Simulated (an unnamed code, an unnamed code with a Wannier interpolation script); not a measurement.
# G0W0 band structure of ZrS2 (1T monolayer)

Aim: the G0W0 bands of ZrS2 (1T monolayer) along the symmetry lines, with the gap off the mesh.

Program: the unnamed code. Level of theory: LDA, Wannier functions and G0W0, plane waves, PAW. Results are calculated unless marked as measured.

**1. The structure**

The cell holds 3 atoms: 1 Zr and 2 S. Cell: a = 3.611 Å, b = 3.611 Å, c = 28.900 Å, α = 90.0°, β = 90.0°, γ = 120.0°. Vacuum lies along c.

Coordinates:

```cif
data_structure
_symmetry_space_group_name_H-M 'P 1'
_symmetry_Int_Tables_number 1
_cell_length_a 3.6112
_cell_length_b 3.6112
_cell_length_c 28.9000
_cell_angle_alpha 90.000
_cell_angle_beta 90.000
_cell_angle_gamma 120.000
_cell_volume 326.39
loop_
_atom_site_label
_atom_site_type_symbol
_atom_site_fract_x
_atom_site_fract_y
_atom_site_fract_z
_atom_site_occupancy
Zr1 Zr 0.00000 0.00000 0.50000 1
S2 S 0.33333 0.66667 0.54973 1
S3 S 0.66667 0.33333 0.45027 1
```

The structure was relaxed with LDA. The structure was generated from a model, not taken from a measurement. The runs that relaxed it are not among those shown. The default PAW set here is soft_2. Its files were made with PBE. The Coulomb interaction is cut off across the vacuum.

**2. LDA bands**

Levels along a band path, at the cheap level, show where the edges lie and whether the meshes to come will hold them.

This step: DFT, LDA, plane waves, PAW.

input.yaml

```yaml
crystal:
  lattice:
    - [3.6112104441, 0.0, 0.0]
    - [-1.805605222, 3.127399983, 0.0]
    - [0.0, 0.0, 28.9]
  atoms:
    - { symbol: Zr, position: [0.0, 0.0, 0.5] }
    - { symbol: S, position: [0.3333333333, 0.6666666667, 0.5497265268] }
    - { symbol: S, position: [0.6666666667, 0.3333333333, 0.4502734732] }
  periodic: [true, true, false]
kpoints:
  mp_grid: { grid: [12, 12, 1] }
  band_path:
    path:
      - [0, 0, 0]
      - [0.5, 0, 0]
      - [0.3333333333333, 0.3333333333333, 0]
      - [0, 0, 0]
    npoints: 10
hamiltonian:
  xc: lda
scf:
  occupations: { method: fermi_dirac, width: 0.02 }
  n_extra_bands: 160
output:
  eigenvalues: true
  forces: true
  stress: true
  fatbands: true
  write_density: true
  write_potential: true
  elf: true
  volumetric_format: npy
```

Run with:

```bash
$ dft run input.yaml --threads 12 --pin off --max-ram 27648MiB --backend cpu --events-out ev --progress --plain --runs-dir out
```

Numbers of over 12 decimals in the logs are rounded to 6 here.

The log of the run:

```text
scf.n_extra_bands = 160 over 12 filled bands (N_el = 24.0): the run solves 172 bands
Engine: dft, x86_64-unknown-linux-gnu
Pseudopotentials: kind: paw
Pseudopotential: Zr, paw, valence charge 12, recommended cutoff 420 eV (normal), Zr.paw
Pseudopotential: S, paw, valence charge 6, recommended cutoff 420 eV (normal), S.paw
Functional definition: SPW92
  exchange = slater_x
  correlation = pw_c
Crystal: 3 atoms, lattice volume = 326.388 Å³
Basis set: ecut = 420 eV, 6301 PW (Γ)
Bands: 172, of which v1, the nominal top of the filled ones, is band 12 counted from 1 (11 counted from 0)
Symmetry: 12 space group operations
Space group: P-3m1 (ITA 164), of the structure as read, at distance tolerance 6.9e-5 Å
k-points: 19 of 144
Non-local potential: Zr, projectors of the file, l = 0: 3, l = 1: 2, l = 2: 2, l = 3: 2
Non-local potential: S, projectors of the file, l = 0: 2, l = 1: 2, l = 2: 2
PAW form: soft (Blöchl's): semilocal exchange-correlation on the pseudo side does not see the compensation charge
PAW frozen core: Zr, regenerated for the run's functional, and the local potential with it (the file was generated under x = pbe(κ = 0.804, μ = 0.219515), c = pbe(β = 0.066725))
PAW frozen core: S, regenerated for the run's functional, and the local potential with it (the file was generated under x = pbe(κ = 0.804, μ = 0.219515), c = pbe(β = 0.066725))
PAW one-centre angular grid: Zr, 590 points (default); XC on 64 Gauss nodes
PAW one-centre angular grid: S, 110 points (default); XC on 64 Gauss nodes
Initial density: superposition of atomic densities (neutral atoms: chi_scale 0, normalization atom), corrected by the library's trained network
Initial wavefunctions: pseudopotential atomic-orbital guess
Functional: x = slater, c = lda
SCF iter   1: F=—  HF=-5821.136686 eV  |F-HF|=—  |Δ(HF+E_count)|=         —  Δρ=3.02e-3  dr2=4.19e-2  ethr=1.77e-3  ⟨swp⟩=6.9  Hψ=17387  notcnv=0  defer=2644
preconditioner: auto → none  [insulator: Δε(μ)=0.897 eV  Ē_g=30.573 eV  σ=0.020 eV  W_gap=1.00  n_scr=16 (ndim 8)  ℏωp=8.2 eV  f_vac=0.767  D(μ)=0.00/eV (n_scr^D=0)  ε∞_Penn≈1.1]
SCF iter   2: F=—  HF=-5821.136798 eV  |F-HF|=—  |Δ(HF+E_count)|=   1.12e-4  Δρ=2.24e-3  dr2=4.48e-2  ethr=1.74e-4  ⟨swp⟩=2.1  Hψ=3879  notcnv=0  defer=2926
SCF iter   3: F=—  HF=-5821.128379 eV  |F-HF|=—  |Δ(HF+E_count)|=   8.42e-3  Δρ=9.58e-4  dr2=4.18e-3  ethr=1.74e-4  ⟨swp⟩=3.1  Hψ=620  notcnv=0  defer=2926
SCF iter   4: F=—  HF=-5821.127977 eV  |F-HF|=—  |Δ(HF+E_count)|=   4.03e-4  Δρ=3.22e-4  dr2=2.89e-4  ethr=1.74e-5  ⟨swp⟩=3.1  Hψ=663  notcnv=0  defer=2935
SCF iter   5: F=—  HF=-5821.128015 eV  |F-HF|=—  |Δ(HF+E_count)|=   3.90e-5  Δρ=6.20e-5  dr2=8.17e-6  ethr=1.21e-6  ⟨swp⟩=3.1  Hψ=675  notcnv=0  defer=2935
SCF iter   6: F=—  HF=-5821.128004 eV  |F-HF|=—  |Δ(HF+E_count)|=   1.18e-5  Δρ=2.16e-5  dr2=1.03e-6  ethr=3.40e-8  ⟨swp⟩=2.5  Hψ=3006  notcnv=0  defer=2935
SCF iter   7: F=-5821.128003 eV  HF=-5821.128003 eV  |F-HF|=2.87e-8  |Δ(HF+E_count)|=   3.47e-7  Δρ=6.73e-6  dr2=9.15e-8  ethr=4.17e-10  ⟨swp⟩=38.0  Hψ=52426  notcnv=0
SCF 1 converged in 7 iterations: F = -5821.128003 eV  dr2 = 9.15e-8
[...]
NSCF: frozen V_eff on 31 k-points
WARN: The output density's exchange-correlation potential varies sharply where the density is thin. Do not read a vacuum level from v_tot or v_xc, or from such a field of the output density. On a cell that repeats whose density bears no net charge and no dipole along the vacuum's axis use v_es (v_loc + v_h of the components); under efield.dipole_correction with no amplitude use v_es + v_field, which holds any externa [...]
SCF converged after 7 iterations
Free energy (F): -5821.128003 eV
Harris-Foulkes:  -5821.128003 eV  (|F-HF|=2.87e-8)
Internal energy: -5821.128003 eV  (E = F + TS)
E sigma→0 (E₀):  -5821.128003 eV
Fermi energy:    -6.019976 eV
--- Per-component energies (eV) ---
  E_band       = -487.941624
  E_kinetic    = 549.509791
  E_local      = -28189.402955  (includes V_loc(G=0)·N_el)
  E_nonlocal   = 140.947312
  E_hartree    = 13736.083471
  E_xc         = -354.110570
  E_vxc        = -367.471318  (∫ρ·V_xc dr)
  E_paw        = -3986.166888  (= ΣΔE_a)
  E_vpaw       = -93.694599  (= ΣTr[D̂ρ^β])
  E_aug_tail   = 0.000024  (compensation charges beyond the density's cutoff)
  E_ewald      = 12281.335016
  E_core_change = 0.676796  (= ΣΔE_core)
  E_smearing   = -0.000000  (= −TS)
  E_closure    = -0.000000  (closes the sum)
  Σ components = -5821.128003   (vs F -5821.128003, Δ=0.00e0)
--- Forces (eV/Å), atoms counted from 1 ---
  atom   1  Zr     0.00000000     0.00000000     0.00000000
  atom   2  S     -0.00000000    -0.00000000     0.01243350
  atom   3  S      0.00000000     0.00000000    -0.01243350
  max |Σ_I F_I| component: 1.85e-17 eV/Å
--- 2D stress c σ (N/m, compression-positive) ---
       -0.115870       0.000000       0.000000
        0.000000      -0.115870       0.000000
        0.000000       0.000000       0.000000
  P = ½ c Tr σ = -0.1159 N/m
--- Band table (eV; the first three rows and the last of 19) ---
  k-point 0: bands = [... 8 lower, -9.2776, -7.4884, -6.5080, -6.5080, -4.9407, -4.9407, -3.9773, -1.1396 (-1.1396°), ... 156 higher]
  k-point 1: bands = [... 8 lower, -9.2300, -7.2951, -7.0225, -6.7397, -4.8578, -4.6607, -3.8689, -1.5693 (-1.5693°), ... 156 higher]
  k-point 2: bands = [... 8 lower, -9.1139, -8.0160, -7.1370, -7.0065, -4.9285, -4.1365, -3.5921, -1.9959, ... 156 higher]
  k-point 18: bands = [... 8 lower, -9.7842, -8.4268, -8.4268, -8.1620, -4.1697, -3.3434, -3.3434, -1.0835, ... 156 higher]
  ° read free of the cell's end (the report's vacuum.weakly_bound_levels)
  °? not known for the slab's own: over its row's bound_up_to_ev there, or no deeper under its free states than its continued_xc_part_ev in size
```

Elapsed: 13 s, on 12 threads of Intel Xeon 6975P-C (Granite Rapids), shared host; peak memory 2.9 GiB; 2.1 min of CPU time.

This step gave:

- filled bands: 12
- gap: 0.9870 eV
- valence top at: Γ
- conduction bottom at: M
- least direct gap: 1.567 eV

The gap is indirect, with the least direct gap 0.58 eV higher.

Electrostatic potential energy in the ca plane at fractional y = 0.000, with atoms of Zr within 0.2 Å of it. With pseudopotentials it is smooth inside the atoms' cores, unlike the true potential.

Ten even steps from '0' (-43 eV) to '9' (0 eV), each cell a mean:
```
99999999999999999999861000268999999999999999
99999999999999999999874101578999999999999999
99999999999999999999887666788999999999999999
99999999999999999998888888888899999999999999
99999999999999999998888888888899999999999999
99999999999999999998888778888999999999999999
99999999999999999999886434688999999999999999
99999999999999999999873000378999999999999999
99999999999999999999851000168999999999999999
```
Columns run along c (16.0 Å, from fractional 0.20 to 0.75 of the cell; values clipped at the 3rd and 97th percentile), rows up along a (3.6 Å). Atoms in or near the plane, at fractional coordinates: Zr at (0.50, 0.00).

ELF in the ca plane at fractional y = 0.000, with atoms of Zr within 0.2 Å of it. It is the smooth field of the valence electrons, not physical close to the nuclei.

Ten even steps from '0' (0.00) to '9' (0.79), each cell a mean:
```
00000000000000000001028859710100000000000000
00000000000000000123324898323321000000000000
00000000000000001368863222368763100000000000
00000000000000013689996313799986310000000000
00000000000000014789997424899986310000000000
00000000000000012579985212589975200000000000
00000000000000001246642454246642000000000000
00000000000000000012116999512210000000000000
00000000000000000000028728820000000000000000
```
Columns run along c (16.0 Å, from fractional 0.20 to 0.75 of the cell), rows up along a (3.6 Å). Atoms in or near the plane, at fractional coordinates: Zr at (0.50, 0.00).

**3. Wannier functions (S:3p Zr:4d) on 24×24×1**

Localised functions give a small Hamiltonian that interpolates between mesh points at no cost.

This step: maximally localised Wannier functions, LDA, plane waves, PAW.

input.yaml, the sections that differ from step 2:

```yaml
kpoints:
  mp_grid: { grid: [12, 12, 1] }
scf:
  occupations: { method: fixed }
  n_extra_bands: 160
output:
  wannier:
    kmesh: [24, 24, 1]
    projections: [{ species: S, l: p, shell: 3 }, { species: Zr, l: d, shell: 4 }]
    minimise: true
    write_hr: true
    seedname: w
    conv_tol: 1.0e-07
    max_iter: 4000
    disentanglement:
      window: [-11.17, 0.98]
      frozen_window: [-11.17, -2.52]
      conv_tol: 1.0e-08
# crystal, hamiltonian: as in step 2
```

The log of the run:

```text
[...]
Crystal: 3 atoms, lattice volume = 326.388 Å³
Basis set: ecut = 420 eV, 6301 PW (Γ)
Bands: 172, of which v1, the nominal top of the filled ones, is band 12 counted from 1 (11 counted from 0)
Symmetry: 12 space group operations
[...]
k-points: 19 of 144
[...]
SCF iter   1: F=—  HF=-5821.136583 eV  |F-HF|=—  |Δ(HF+E_count)|=         —  Δρ=3.03e-3  dr2=4.24e-2  ethr=1.77e-3  ⟨swp⟩=5.0  Hψ=11844  notcnv=0  defer=2997
[...]
SCF iter   7: F=-5821.128003 eV  HF=-5821.128003 eV  |F-HF|=1.45e-8  |Δ(HF+E_count)|=   1.76e-7  Δρ=5.94e-6  dr2=7.90e-8  ethr=4.17e-10  ⟨swp⟩=29.5  Hψ=54426  notcnv=0
SCF 1 converged in 7 iterations: F = -5821.128003 eV  dr2 = 7.90e-8
[...]
NSCF: frozen V_eff on 64 k-points
the Wannier pass solved 64 of the 576 points of its mesh, and has the states at the others by symmetry: states obtained by the crystal's operations at points that were solved too leave a residual of 6.47e-13 eV (read by the count's bands and the next), within 1.11e-5 eV
SCF converged after 7 iterations
Free energy (F): -5821.128003 eV
[...]
Internal energy: -5821.128003 eV  (E = F + TS)
E sigma→0 (E₀):  -5821.128003 eV
Fermi energy:    -6.508008 eV
[...]
--- Band table (eV; the first three rows and the last of 19) ---
  k-point 0: bands = [... 8 lower, -9.2776, -7.4884, -6.5080, -6.5080, -4.9407, -4.9407, -3.9772, -1.1396 (-1.1396°), ... 156 higher]
  k-point 1: bands = [... 8 lower, -9.2300, -7.2951, -7.0225, -6.7397, -4.8578, -4.6607, -3.8689, -1.5693 (-1.5693°), ... 156 higher]
  k-point 2: bands = [... 8 lower, -9.1139, -8.0160, -7.1370, -7.0065, -4.9285, -4.1365, -3.5921, -1.9959, ... 156 higher]
  k-point 18: bands = [... 8 lower, -9.7842, -8.4268, -8.4268, -8.1620, -4.1697, -3.3434, -3.3434, -1.0835, ... 156 higher]
  ° read free of the cell's end (the report's vacuum.weakly_bound_levels)
[...]
Wannier search: line search 1 of at most 4000: gauge-dependent spread (as the search counts it) 1.1007687 Å², largest recent change 3.7e-1 Å² and fall left 4.8e-5 Å² against conv_tol 1.0e-7 Å², 0 stops escaped
```

Wall time 45 s (12 threads); peak memory 11 GiB.

This step gave:

```yaml
gauge_invariant_spread: 24.88 Å²
diagonal_spread: 0.004620 Å²
off_diagonal_spread: 1.088 Å²
total_spread: 25.97 Å²
least_projectability: 0.3443
localisation_steps: 28
disentanglement_steps: 143
r_m_s_interpolation_error: 1.61e-5 eV
r_m_s_error_near_the_gap: 1.65e-5 eV
```

Near the gap the model misses directly solved bands by 0.0 meV r.m.s. and by 0 meV at most in the window tested. This tests the starting bands, not the corrections carried with them.

Wannier functions, by row:

```csv
function,x (Å),y (Å),z (Å),spread (Å²),nearest atom,distance (Å)
1,0,2.088,15.97,2.017,S2,0.08
2,0,2.092,15.84,2.02,S2,0.046
3,0,2.074,15.84,2.02,S2,0.047
4,1.806,1.039,12.93,2.017,S3,0.08
5,1.805,1.035,13.06,2.02,S3,0.046
6,1.806,1.053,13.06,2.02,S3,0.047
7,0,0,14.45,2.115,Zr1,0
8,0,0,14.45,3.755,Zr1,0
9,0,0,14.45,3.756,Zr1,0
10,0,0,14.45,2.117,Zr1,0
11,0,0,14.45,2.115,Zr1,0
```

Frozen up to 3.99 eV; above it the model need not follow the bands. Electronic bands along the path, in eV, zero at the valence-band top:

```
  point  band 9  band 10  band 11  band 12  band 13  band 14  band 15  band 16
      Γ   -2.77    -0.98     0.00     0.00     1.57     1.57     2.53     5.37
halfway   -2.50    -2.44    -0.92    -0.51     1.37     2.84     3.22     4.62
      M   -2.55    -2.42    -1.24    -0.96     0.99     3.44     3.78     5.78
halfway   -2.37    -2.22    -1.88    -1.30     1.73     3.35     3.44     5.15
      K   -3.28    -1.92    -1.92    -1.65     2.34     3.16     3.16     5.42
halfway   -2.86    -2.06    -1.65    -0.53     2.01     2.31     3.57     4.63
      Γ   -2.77    -0.98     0.00     0.00     1.57     1.57     2.53     5.37
```

The same for Kohn-Sham, solved directly:

| point | band 9 | band 10 | band 11 | band 12 | band 13 | band 14 | band 15 | band 16 |
| --- | --- | --- | --- | --- | --- | --- | --- | --- |
| Γ | -2.77 | -0.98 | 0.00 | 0.00 | 1.57 | 1.57 | 2.53 | 5.37 |
| M | -2.55 | -2.42 | -1.24 | -0.96 | 0.99 | 3.44 | 3.78 | 5.78 |
| K | -3.28 | -1.92 | -1.92 | -1.65 | 2.34 | 3.16 | 3.16 | 5.42 |
| Γ | -2.77 | -0.98 | 0.00 | 0.00 | 1.57 | 1.57 | 2.53 | 5.37 |

**4. G0W0 at every point of the mesh: 12×12×1 mesh, 530 empty bands, screening to 80 eV**

G0W0 replaces the xc potential by the self-energy, built once from these orbitals. Only a window of levels is corrected, while the sums run over the empty bands that the input names.

This step: G0W0 on LDA, plane waves, PAW.

input.yaml, the sections that differ from step 3:

```yaml
scf:
  occupations: { method: fixed }
gw:
  n_empty_bands: 530
  ecut_chi: 80.0
  qp_bands: [v6, c3]
  screening: { model: contour_deformation }
# crystal, kpoints, hamiltonian: as in step 3
# output: removed
```

The log of the run:

```text
[...]
Crystal: 3 atoms, lattice volume = 326.388 Å³
Basis set: ecut = 420 eV, 6301 PW (Γ)
Bands: 16, of which v1, the nominal top of the filled ones, is band 12 counted from 1 (11 counted from 0)
Symmetry: 12 space group operations
[...]
k-points: 19 of 144
[...]
SCF iter   1: F=—  HF=-5821.135856 eV  |F-HF|=—  |Δ(HF+E_count)|=         —  Δρ=3.05e-3  dr2=4.39e-2  ethr=1.77e-3  ⟨swp⟩=7.5  Hψ=1957  notcnv=0  defer=35
[...]
SCF iter   7: F=-5821.128003 eV  HF=-5821.128003 eV  |F-HF|=4.14e-8  |Δ(HF+E_count)|=   2.46e-7  Δρ=5.77e-6  dr2=9.45e-8  ethr=4.17e-10  ⟨swp⟩=10.7  Hψ=2043  notcnv=0
SCF 1 converged in 7 iterations: F = -5821.128003 eV  dr2 = 9.45e-8
[...]
G₀W₀ screening: q 1/19
[... further progress lines ...]
SCF converged after 7 iterations
Free energy (F): -5821.128003 eV
[...]
Internal energy: -5821.128003 eV  (E = F + TS)
E sigma→0 (E₀):  -5821.128003 eV
Fermi energy:    -6.507928 eV
[...]
--- Band table (eV; the first three rows and the last of 19) ---
  k-point 0: bands = [... 8 lower, -9.2775, -7.4883, -6.5079, -6.5079, -4.9405, -4.9405, -3.9771, -1.1394]
  k-point 1: bands = [... 8 lower, -9.2299, -7.2950, -7.0224, -6.7396, -4.8576, -4.6606, -3.8687, -1.5692]
  k-point 2: bands = [... 8 lower, -9.1138, -8.0159, -7.1369, -7.0064, -4.9283, -4.1363, -3.5919, -1.9958]
  k-point 18: bands = [... 8 lower, -9.7841, -8.4267, -8.4267, -8.1619, -4.1695, -3.3433, -3.3433, -1.0833]
--- G₀W₀: contour deformation, 7 samples at zero and on the imaginary axis and 4 off it, 144 q-points, 530 empty bands' worth ---
  eigenvalues of the whole cell's RPA ε∞ on this k-mesh (on a slab, of 1 + 4πα/V) = 1.1571, 3.2009, 3.2009; static W/v taken at q = 0 is 0.551571
  bands read: the sum over 542 bands ends inside a degenerate multiplet in 1 slot, whose members it reads at an even weight; the widest, k=0: bands 542 to 543 (counted from 1) at 1/2 each
    ik  band        ε_KS         Σx   Σc(E_QP)       V_xc       Z   E_QP_lin       E_QP  E_QP is
     0     7    -10.4759   -17.3982     3.3212   -13.6833  0.6409   -10.8688   -10.8695  root
     0     8     -9.2775   -18.5495     2.5299   -15.7408  0.6769    -9.5594    -9.5564  root
     0     9     -9.2775   -18.5495     2.5299   -15.7408  0.6769    -9.5594    -9.5564  root
     0    10     -7.4883   -16.8748     2.1835   -14.2074  0.6919    -7.9851    -7.9723  root
     0    11     -6.5079   -18.0325     1.5127   -16.1521  0.7192    -6.8799    -6.8756  root
     0    12     -6.5079   -18.0325     1.5127   -16.1521  0.7192    -6.8799    -6.8756  root
     0    13     -4.9405   -10.6012    -4.6716   -16.2725  0.7215    -3.8916    -3.9408  root
     0    14     -4.9405   -10.6012    -4.6716   -16.2725  0.7215    -3.8916    -3.9408  root
     0    15     -3.9771    -9.8496    -4.9464   -15.7036  0.6943    -3.0196    -3.0695  root
     1     7    -10.3802   -17.4022     3.2846   -13.7312  0.6236   -10.7638   -10.7665  root
     1     8     -9.4478   -18.3400     2.6601   -15.3710  0.6648    -9.7541    -9.7567  root
     1     9     -9.2299   -18.5769     2.5261   -15.7706  0.6733    -9.5109    -9.5101  root
     1    10     -7.2950   -17.1496     2.0888   -14.5957  0.6974    -7.7706    -7.7601  root
     1    11     -7.0224   -17.5756     1.4901   -15.7348  0.7118    -7.3776    -7.3730  root
[...]
18    11     -8.4267   -18.1271     2.4984   -15.2556  0.6565    -8.8040    -8.7998  root
    18    12     -8.1619   -17.9996     2.6086   -14.9011  0.6838    -8.6646    -8.6519  root
    18    13     -4.1695   -10.0638    -5.2584   -16.3120  0.7080    -3.1222    -3.1797  root
    18    14     -3.3433   -10.6790    -5.3233   -16.9387  0.6816    -2.3539    -2.4069  root
    18    15     -3.3433   -10.6790    -5.3233   -16.9387  0.6816    -2.3539    -2.4069  root
```

Wall time 16 min (12 threads); peak memory 7.7 GiB; 2 h of CPU time.

This step gave:

- bands summed: 542
- plane waves in the screening matrix: 553
- q-points in the mesh: 144
- G0W0 gap on the mesh: 2.216 eV
- k of the valence top: 0, 0, 0
- k of the conduction bottom: 0, -0.5, 0
- starting gap on the mesh: 0.9871 eV
- Z at the valence top: 0.7192
- Z at the conduction bottom: 0.7242
- least direct G0W0 gap on the computed points: 2.935 eV

The gap on the mesh goes from 0.99 eV to 2.22 eV, a correction of +1.23 eV. Between the two edge states, bare exchange in place of the xc potential would open the gap by 6.64 eV, and correlation takes back 5.42 eV.

(Part 1 of 2 ends here.)

[Paths, hosts, dates, memory and timing lines, banners, echoed tables and standing remarks are left out of the program output.]

[Logs are printed without paths, hosts, clocks, repeated set-up lines and the standing remarks that a program may print on its own settings, such as how far it seeks lower states.]

[Runs of the session that timed out or met a known fault of the program may be left out.]

[Hosts, paths, dates, database ids (printed as entryN), source tags and the programs' standing remarks are cut or masked in the printed files.]
